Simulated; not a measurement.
# 3-layer Al2O2 (AB) in a perpendicular field

Wanted: the out-of-plane response of the 3-layer Al2O2 (AB). A positive field points along +c.

Program: an electronic-structure code. Level of theory: plane-wave DFT, PBEsol-D3(BJ), built-in PAW. Results are calculated unless marked as measured.

This is a report of a sequence of runs, with most program output left out.

## Step 1: Set-up

The cell holds 12 atoms: 6 O and 6 Al. Its edges and angles: a = 2.964 Å, b = 2.964 Å, c = 36.013 Å, α = 90.0°, β = 90.0°, γ = 120.0°. Regions: layer 1: Al2O2, 4 atoms (2 O and 2 Al); layer 2: Al2O2, 4 atoms (2 O and 2 Al); layer 3: Al2O2, 4 atoms (2 O and 2 Al). Vacuum lies along c.

## Step 2: Relaxation

The starting cell is a guess, so the in-plane lattice and the atoms are relaxed first, with the slab cut off from its images along the normal. The program lengthens the vector along the normal by itself, so c and the volume that it reports differ from the typed ones.

Input file input.yaml:

```yaml
crystal:
  lattice:
    - [2.964, 0.0, 0.0]
    - [-1.482, 2.5668992968, 0.0]
    - [0.0, 0.0, 36.013427904]
  atoms:
    - { symbol: O, position: [0.3333333333, 0.6666666667, 0.2499067854] }
    - { symbol: Al, position: [0.0, 0.0, 0.2728307714] }
    - { symbol: Al, position: [0.0, 0.0, 0.3400279293] }
    - { symbol: O, position: [0.3333333333, 0.6666666667, 0.3629519153] }
    - { symbol: O, position: [0.6666666667, 0.3333333333, 0.4434774351] }
    - { symbol: Al, position: [0.3333333333, 0.6666666667, 0.4664014211] }
    - { symbol: Al, position: [0.3333333333, 0.6666666667, 0.5335985789] }
    - { symbol: O, position: [0.6666666667, 0.3333333333, 0.5565225649] }
    - { symbol: O, position: [0.3333333333, 0.6666666667, 0.6370480847] }
    - { symbol: Al, position: [0.0, 0.0, 0.6599720707] }
    - { symbol: Al, position: [0.0, 0.0, 0.7271692286] }
    - { symbol: O, position: [0.3333333333, 0.6666666667, 0.7500932146] }
  periodic: [true, true, false]
kpoints:
  mp_grid: { grid: [12, 12, 1] }
hamiltonian:
  xc: pbesol
  dispersion: d3bj
scf:
  occupations: { method: fermi_dirac, width: 0.05 }
  convergence: { dr2_threshold: 1.0e-09 }
relax:
  f_tol: 0.004
  max_steps: 90
  cell: {}
output:
  write_potential: true
  write_density: true
  volumetric_format: npy
```

Run with:

```console
> dft run input.yaml --threads 4 --pin off --max-ram 6144MiB --backend cpu --events-out ev --progress --plain --runs-dir out
```

Wall time 2.9 min (4 threads of Arm Neoverse N1, shared host); peak memory 0.91 GiB; 11 min of CPU time.

Step by step:

| step | energy less that of the first step (eV) | largest force component (eV/Å) | volume (Å³) |
| --- | --- | --- | --- |
| 1 | 0.0000 | 3.8075 | 455.18 |
| 2 | -1.2842 | 0.9032 | 467.50 |
| 3 | -1.6791 | 0.0772 | 450.11 |
| 4 | -1.7091 | 0.0884 | 444.72 |
| 5 | -1.7099 | 0.0200 | 445.62 |
| 6 | -1.7096 | 0.0043 | 445.92 |
| 7 | -1.7097 | 0.0009 | 445.89 |
| 8* | -1.7010 | 0.0014 | 445.89 |
| 9 | -1.7014 | 0.0008 | 445.52 |
| 10* | -1.7010 | 0.0008 | 445.52 |

Relaxation steps marked * repeat the geometry before them on a plane-wave basis chosen anew for their cell, so energy and pressure can jump there.

Forces are held to the 12 operations that the run works with; a distortion that breaks them can't arise in this run.

| cell as run | before | after | change |
| --- | --- | --- | --- |
| a (Å) | 2.964 | 2.932 | -1.1 % |
| b (Å) | 2.964 | 2.932 | -1.1 % |

The atoms that moved most (Å, along periodic axes as changes of fractional coordinates times the final cell, across vacuum about the mean position):

| atom | dx | dy | dz | length |
| --- | --- | --- | --- | --- |
| Al3 | 0.000 | 0.000 | 0.566 | 0.566 |
| Al10 | 0.000 | 0.000 | -0.566 | 0.566 |
| O1 | 0.000 | 0.000 | 0.542 | 0.542 |
| O12 | 0.000 | 0.000 | -0.542 | 0.542 |
| O9 | 0.000 | 0.000 | -0.403 | 0.403 |
| O4 | 0.000 | 0.000 | 0.403 | 0.403 |
| Al2 | 0.000 | 0.000 | 0.385 | 0.385 |
| Al11 | 0.000 | 0.000 | -0.385 | 0.385 |

The lattice constant a goes from 2.964 to 2.932 Å.

## Step 3: Single point, field 0

A sawtooth potential applies the field, turning back in the middle of the vacuum. With the dipole correction the typed value is the field outside the slab. The induced dipole is small, so the SCF threshold is tight.

The cell differs from the one that the last finished run ended in (c 59.827 → 34.929 Å).

Input file input.yaml:

```yaml
crystal:
  lattice:
    - [2.9323801798, 0.0, 0.0]
    - [-1.4661900899, 2.5395157292, 0.0]
    - [0.0, 0.0, 34.9294426566]
  atoms:
    - { symbol: O, position: [0.3333333333, 0.6666666667, 0.2576622848] }
    - { symbol: Al, position: [0.0, 0.0, 0.2767978826] }
    - { symbol: Al, position: [0.0, 0.0, 0.3512660362] }
    - { symbol: O, position: [0.3333333333, 0.6666666667, 0.3702393248] }
    - { symbol: O, position: [0.6666666667, 0.3333333333, 0.4439235483] }
    - { symbol: Al, position: [0.3333333333, 0.6666666667, 0.4628128071] }
    - { symbol: Al, position: [0.3333333333, 0.6666666667, 0.5371871929] }
    - { symbol: O, position: [0.6666666667, 0.3333333333, 0.5560764517] }
    - { symbol: O, position: [0.3333333333, 0.6666666667, 0.6297606752] }
    - { symbol: Al, position: [0.0, 0.0, 0.6487339638] }
    - { symbol: Al, position: [0.0, 0.0, 0.7232021174] }
    - { symbol: O, position: [0.3333333333, 0.6666666667, 0.7423377152] }
kpoints:
  mp_grid: { grid: [18, 18, 1] }
  band_path:
    path: [[0, 0, 0], [0.5, 0, 0], [0.33333333, 0.33333333, 0], [0, 0, 0]]
    npoints: 16
hamiltonian:
  xc: pbesol
  dispersion: d3bj
scf:
  occupations: { method: fermi_dirac, width: 0.05 }
  convergence: { dr2_threshold: 1.0e-10 }
efield:
  axis: 3
  dipole_correction: true
  ramp_position: 0.97
  ramp_width: 0.06
  amplitude: 0
output:
  dos: { projected: true, e_range: [-6, 5] }
  bader: true
  write_potential: true
  write_density: true
  volumetric_format: npy
  elf: true
```

Elapsed: 86 s, on 4 threads; peak memory 0.79 GiB.

Numbers from this step:

```yaml
dipole_along_the_normal: 4.31e-7 e·Å
gap_along_the_path: 0.9695 eV
smallest_direct_gap_along_the_path: 1.180 eV
ionisation_energy_upper_face: 4.780 eV
electron_affinity_upper_face: 3.810 eV
gap_the_smaller_of_path_and_mesh: 0.9695 eV
```

Running mean over a fixed 2.8 Å (it still follows the layers) of the planar mean; the ramp of the sawtooth is left out. Electron's electrostatic potential energy less the Fermi level against z:

z (Å), electron's electrostatic potential energy less the Fermi level (eV) and a bar from the least value:
```
        4       4.32 ##############################
        5       4.32 ##############################
        6       4.31 ##############################
        7       3.96 #############################
        8      -0.89 ###############
        9      -5.26 ##
       10      -5.96 
       11      -4.28 #####
       12      -6.06 
       13      -5.14 ###
       14      -2.53 ##########
       15      -3.58 #######
       16      -5.96 
       17      -4.86 ###
       18      -5.03 ###
       19      -5.90 
       20      -3.38 ########
       21      -2.60 ##########
       22      -5.34 ##
       23      -5.99 
       24      -4.26 #####
       25      -6.05 
       26      -5.04 ###
       27      -0.44 ################
       28       4.04 #############################
       29       4.31 ##############################
       30       4.32 ##############################
       31       4.32 ##############################
```

The density of states has structure finer than the step of the table below, so its rows give means over 0.2 eV, whole bins alone (the curve runs from -6 to 2.49 eV). Peaks (eV: height): -5.89: 17.5, -5.75: 17.8, -5.42: 17.7, -5.31: 13.9, -5.04: 10.6, -4.84: 10.7, -4.79: 18.6.

The density of states by energy, zero at the Fermi level of the run, which the smearing sets inside the gap; means over each step:

energy (eV), density of states (states/eV a cell) and a bar:
```
     -5.8       16.3 ##############################
     -5.6       14.4 ##########################
     -5.4       13.6 #########################
     -5.2        8.3 ###############
     -5.0        7.9 ###############
     -4.8        5.8 ###########
     -4.6        0.0 
     -4.4        0.0 
     -4.2        0.0 
     -4.0        0.0 
     -3.8        0.0 
     -3.6        0.0 
     -3.4        0.2 
     -3.2        0.3 #
     -3.0        0.7 #
     -2.8        1.0 ##
     -2.6        1.4 ###
     -2.4        2.4 ####
     -2.2        3.2 ######
     -2.0        3.8 #######
     -1.8        4.0 #######
     -1.6        4.5 ########
     -1.4        3.7 #######
     -1.2        2.2 ####
     -1.0        1.4 ###
     -0.8        1.0 ##
     -0.6        0.3 #
     -0.4        0.0 
     -0.2        0.0 
      0.0        0.0 
      0.2        0.0 
      0.4        0.0 
      0.6        0.7 #
      0.8        2.2 ####
      1.0        3.1 ######
      1.2        2.3 ####
      1.4        2.0 ####
      1.6        1.8 ###
      1.8        1.7 ###
      2.0        1.7 ###
      2.2        1.7 ###
```

Projected DOS per atom over height of the atomic layer and energy from the Fermi level. Layers: O Al Al O O Al Al O O Al Al O from below.

Ten even steps from '_' (0.00 states/eV) to '@' (2.49 states/eV), each cell a mean:
```
________________________
________________________
________________________
__________....__________
__....____________....__
________________________
________________________
________________________
________________________
__________....__________
__..::____....____::..__
........................
..____..________..____..
________________________
________________________
________________________
________________________
________________________
________::____::________
==____====____====____==
%%____**%%____%%**____%%
@@....%%%%....%%%%....@@
```
Columns: height of the atomic layer (Å) from 9 to 25.9 (not evenly spaced); rows upwards: energy from the Fermi level (eV) from -5.96 to 2.5.

Electronic bands along the path, in eV, zero at the Fermi level of the run, which the smearing sets inside the gap:

| point | band 24 | band 25 | band 26 | band 27 | band 28 | band 29 | band 30 | band 31 |
| --- | --- | --- | --- | --- | --- | --- | --- | --- |
| Γ | -5.17 | -3.51 | -3.10 | -2.55 | 0.94 | 1.23 | 1.78 | 3.45 |
| halfway | -5.18 | -2.43 | -2.33 | -2.08 | 3.04 | 3.12 | 3.40 | 4.01 |
| M | -4.85 | -1.55 | -1.54 | -1.39 | 0.51 | 0.54 | 0.75 | 3.70 |
| halfway | -4.80 | -1.22 | -1.22 | -1.06 | 0.83 | 0.83 | 0.99 | 4.38 |
| K | -4.80 | -0.62 | -0.62 | -0.46 | 0.72 | 0.72 | 0.87 | 3.63 |
| halfway | -5.07 | -2.20 | -2.16 | -1.96 | 3.58 | 3.62 | 3.83 | 4.19 |
| Γ | -5.17 | -3.51 | -3.10 | -2.55 | 0.94 | 1.23 | 1.78 | 3.45 |

ELF in the ca plane at fractional y = 0.667, with atoms of O and Al within 0.2 Å of it. It is the smooth field of the valence electrons, not physical close to the nuclei.

Ten even steps from '0' (0.00) to '9' (0.83), each cell a mean:
```
00000000000000000000122226897312220004787532
00000000000000000000122126997312210004787522
00000000000000000024677534664347874102577424
00000000000000000258999842222379998300242117
00000000000000001379967951001388589610000008
00000000000000001379957951001388589610000008
00000000000000000258999842221379998400232018
00000000000000000025788633564357875102577425
```
Columns run along c (16.0 Å, from fractional 0.04 to 0.50 of the cell), rows up along a (2.9 Å). Atoms in or near the plane, at fractional coordinates: O at (0.26, 0.33), O at (0.37, 0.33), Al at (0.46, 0.33).

Valence density in the ca plane at fractional y = 0.667, with atoms of O and Al within 0.2 Å of it. It is the smooth field of the valence electrons, not physical close to the nuclei.

Ten steps, logarithmic in the rise over the least value, from '0' (0.0 e/Å³) to '9' (6.6 e/Å³), each cell a mean:
```
00000000000000000001223222222222321012344322
00000000000000000001222222222222221012344322
00000000000000000002344332222234442111344322
00000000000000000013677532212346774211233223
00000000000000000025899742111358996311121113
00000000000000000025899742111368996311121113
00000000000000000013687532112347874211222223
00000000000000000002355432222234542111344322
```
Columns run along c (16.0 Å, from fractional 0.04 to 0.50 of the cell), rows up along a (2.9 Å). Atoms in or near the plane, at fractional coordinates: O at (0.26, 0.33), O at (0.37, 0.33), Al at (0.46, 0.33).

Electrostatic potential energy in the ca plane at fractional y = 0.667, with atoms of O and Al within 0.2 Å of it. With pseudopotentials it is smooth inside the atoms' cores, unlike the true potential.

Ten even steps from '0' (-35 eV) to '9' (7 eV), each cell a mean:
```
99999999999999999999986567898655789999988888
99999999999999999999986567898655789999988889
99999999999999999999987678998767789999986668
99999999999999999999633788999875258999864546
99999999999999999998200489999971006999745765
99999999999999999998200489999970006999745765
99999999999999999999622789999884148999854546
99999999999999999999987778998777789999976567
```
Columns run along c (16.0 Å, from fractional 0.04 to 0.50 of the cell; values clipped at the 3rd and 97th percentile), rows up along a (2.9 Å). Atoms in or near the plane, at fractional coordinates: O at (0.26, 0.33), O at (0.37, 0.33), Al at (0.46, 0.33).

The gap is 0.97 eV, with the valence edge 4.78 eV and the conduction edge 3.81 eV under the upper vacuum level.

## Step 4: Single point, field 0.05 V/Å

input.yaml, as its differences from that of step 3:

```diff
@@ -34,6 +34,4 @@
   ramp_width: 0.06
-  amplitude: 0
+  amplitude: 0.05
 output:
-  dos: { projected: true, e_range: [-6, 5] }
-  bader: true
   write_potential: true
@@ -41,2 +39 @@
   volumetric_format: npy
-  elf: true
```

Run time: 41 s. Hardware: 4 threads; peak memory 0.73 GiB; 2.6 min of CPU time.

The dipole is 0.0293 e·Å, and the gap 0.900 eV.

## Step 5: Single point, field -0.05 V/Å

input.yaml, as its differences from that of step 4:

```diff
@@ -34,3 +34,3 @@
   ramp_width: 0.06
-  amplitude: 0.05
+  amplitude: -0.05
 output:
```

The job ended after 41 s (4 threads; peak memory 0.73 GiB).

The dipole is -0.0293 e·Å, and the gap 0.900 eV.

## Step 6: Single point, field 0.1 V/Å

input.yaml, as its differences from that of step 5:

```diff
@@ -34,3 +34,3 @@
   ramp_width: 0.06
-  amplitude: -0.05
+  amplitude: 0.1
 output:
```

Wall time 41 s (4 threads); peak memory 0.73 GiB; 2.7 min of CPU time.

The dipole is 0.0586 e·Å, and the gap 0.798 eV.

## Step 7: Single point, field 0.2 V/Å

input.yaml, as its differences from that of step 6:

```diff
@@ -34,3 +34,3 @@
   ramp_width: 0.06
-  amplitude: 0.1
+  amplitude: 0.2
 output:
```

The job ended after 42 s (4 threads; peak memory 0.73 GiB).

The dipole is 0.118 e·Å, and the gap 0.465 eV.

## Step 8: Single point, field 0.3 V/Å

input.yaml, as its differences from that of step 7:

```diff
@@ -34,4 +34,6 @@
   ramp_width: 0.06
-  amplitude: 0.2
+  amplitude: 0.3
 output:
+  dos: { projected: true, e_range: [-6, 5] }
+  bader: true
   write_potential: true
@@ -39 +41,2 @@
   volumetric_format: npy
+  elf: true
```

Wall time 96 s (4 threads); peak memory 0.77 GiB; 6.3 min of CPU time.

The dipole is 0.182 e·Å, and the gap 0.239 eV.

## Step 9: Response, atoms held

This step: plane-wave DFT, PBEsol-D3(BJ), built-in PAW; response to a field along the normal, atoms held.

The dipoles give the slope, and the difference of two potentials shows where the field is screened.

This step gave:

```yaml
equivalent_conductor_thickness_p_eps_0ae: 14.25 Å
distance_between_the_outer_atoms: 16.93 Å
```

Table of dipole of the cell by applied field:

| applied field (V/Å) | dipole of the cell (e·Å) |
| --- | --- |
| -0.050 | -0.0293 |
| 0.000 | 4.3e-7 |
| 0.050 | 0.0293 |
| 0.100 | 0.0586 |
| 0.200 | 0.118 |
| 0.300 | 0.182 |

Local field over the applied field, running mean. From the potentials at -0.05 and 0.05 V/Å; running mean over 2.5 Å. The local field over applied field by z:

z (Å), local field over applied field and a bar from the least value:
```
        5      0.999 ##############################
        6      0.989 ##############################
        7      0.901 ###########################
        8      0.624 #################
        9      0.338 #######
       10      0.162 #
       11      0.158 
       12      0.165 #
       13      0.324 ######
       14      0.433 ##########
       15      0.389 #########
       16      0.224 ###
       17      0.146 
       18      0.145 
       19      0.237 ###
       20      0.397 #########
       21      0.431 ##########
       22      0.313 ######
       23      0.159 
       24      0.158 
       25      0.168 #
       26      0.355 #######
       27      0.646 ##################
       28      0.913 ###########################
       29      0.991 ##############################
       30      0.999 ##############################
```

The induced electron density oscillates, so the rows of the table below give means over windows of 0.5 Å about each position, cut where the curve ends. Its first 14 maxima inside the range that stand out by 2 % of the span (Å: e/Å³ per V/Å): 8.30: 0.00386, 9.17: 0.00147, 10.48: 0.00212, 12.23: 0.00136, 13.10: -5.5e-4, 14.85: 0.00319, 15.72: 0.00131, 17.03: 0.00201, 18.77: 0.00133, 19.50: -4.9e-4, 21.39: 0.00316, 22.12: 0.00136, 23.43: 0.00207, 25.18: 0.00135. Its first 14 minima: 8.88: 5.4e-4, 9.75: -0.00135, 11.50: -0.00207, 12.81: -0.00136, 13.54: -0.00316, 15.43: 4.9e-4, 16.15: -0.00133, 17.90: -0.00201, 19.21: -0.00131, 20.08: -0.00319, 21.83: 5.5e-4, 22.70: -0.00136, 24.45: -0.00212, 25.76: -0.00147.

Electrons, planar mean, per unit field. The induced electron density by z; means over each step:

| z (Å) | induced electron density (e/Å³ per V/Å) |
| --- | --- |
| 4.5 | 1.1e-6 |
| 5.0 | 3.9e-6 |
| 5.5 | 1.4e-5 |
| 6.0 | 4.7e-5 |
| 6.5 | 1.6e-4 |
| 7.0 | 4.9e-4 |
| 7.5 | 0.00143 |
| 8.0 | 0.00310 |
| 8.5 | 0.00289 |
| 9.0 | 1.0e-3 |
| 9.5 | -4.9e-4 |
| 10.0 | 3.1e-5 |
| 10.5 | 0.00180 |
| 11.0 | -1.7e-4 |
| 11.5 | -0.00175 |
| 12.0 | 3.0e-4 |
| 12.5 | 1.2e-4 |
| 13.0 | -9.4e-4 |
| 13.5 | -0.00269 |
| 14.0 | -0.00141 |
| 14.5 | 0.00172 |
| 15.0 | 0.00252 |
| 15.5 | 9.2e-4 |
| 16.0 | -4.0e-4 |
| 16.5 | 3.4e-5 |
| 17.0 | 0.00175 |
| 17.5 | -1.7e-4 |
| 18.0 | -0.00174 |
| 18.5 | 3.0e-4 |
| 19.0 | 8.0e-5 |
| 19.5 | -9.7e-4 |
| 20.0 | -0.00272 |
| 20.5 | -0.00128 |
| 21.0 | 0.00177 |
| 21.5 | 0.00246 |
| 22.0 | 9.6e-4 |
| 22.5 | -4.6e-4 |
| 23.0 | 5.5e-5 |
| 23.5 | 0.00175 |
| 24.0 | -2.4e-4 |
| 24.5 | -0.00180 |
| 25.0 | 3.7e-4 |
| 25.5 | 1.4e-4 |
| 26.0 | -0.00107 |
| 26.5 | -0.00319 |
| 27.0 | -0.00286 |
| 27.5 | -0.00124 |
| 28.0 | -4.3e-4 |
| 28.5 | -1.3e-4 |
| 29.0 | -4.1e-5 |
| 29.5 | -1.1e-5 |
| 30.0 | -3.3e-6 |
| 30.5 | -1.1e-6 |

The smaller of the gaps on the path and on the k-mesh, counted as 0 under 0.03 eV. Table of gap by applied field:

| applied field (V/Å) | gap (eV) |
| --- | --- |
| -0.050 | 0.900 |
| 0.000 | 0.970 |
| 0.050 | 0.900 |
| 0.100 | 0.798 |
| 0.200 | 0.466 |
| 0.300 | 0.239 |

By hand: between -0.05 and 0.05 V/Å the dipole changes by 0.05863 e·Å, a slope of 0.5863 e·Å²/V. A perfect conductor of thickness t has p = ε₀AEt, so t = 180.95 × 0.5863 / 7.447 = 14.25 Å (e/ε₀ = 180.95 V·Å, A in Å²).

The induced dipole is that of a conductor 14.25 Å thick.

## Step 10: Field on, atoms free, field 0.1 V/Å

This step: plane-wave DFT, PBEsol-D3(BJ), built-in PAW.

Now the atoms may follow the field. A weak field makes forces of meV/Å to tens of meV/Å, so the force tolerance is set well below the usual one.

input.yaml, as its differences from that of step 8:

```diff
@@ -19,6 +19,3 @@
 kpoints:
-  mp_grid: { grid: [18, 18, 1] }
-  band_path:
-    path: [[0, 0, 0], [0.5, 0, 0], [0.33333333, 0.33333333, 0], [0, 0, 0]]
-    npoints: 16
+  mp_grid: { grid: [12, 12, 1] }
 hamiltonian:
@@ -34,6 +31,7 @@
   ramp_width: 0.06
-  amplitude: 0.3
+  amplitude: 0.1
+relax:
+  f_tol: 0.001
+  max_steps: 60
 output:
-  dos: { projected: true, e_range: [-6, 5] }
-  bader: true
   write_potential: true
@@ -41,2 +39 @@
   volumetric_format: npy
-  elf: true
```

Wall time 53 s (4 threads); peak memory 0.59 GiB.

Hardly anything moved in the relaxation; the energy changed by under 0.2 meV an atom.

This step gave:

```yaml
dipole_along_the_normal: 0.06785 e·Å
```

The relaxation took 6 steps and lowered the energy by 4.6e-4 eV; the largest force on the free atoms ends at 1.6e-5 eV/Å.

The dipole is 0.0679 e·Å, and the gap on the mesh 0.888 eV.

(Continued in part 2 of 2.)

[Logs are printed without paths, hosts, clocks, repeated set-up lines and the standing remarks that a program may print on its own settings, such as how far it seeks lower states.]

[Hosts, paths, dates, database ids (printed as entryN), source tags and the programs' standing remarks are cut or masked in the printed files.]

[Maps of the electrostatic potential energy from the program leave out the sawtooth potential of an applied field or a dipole correction, so their vacuum need not be flat; planar profiles and work functions include it.]
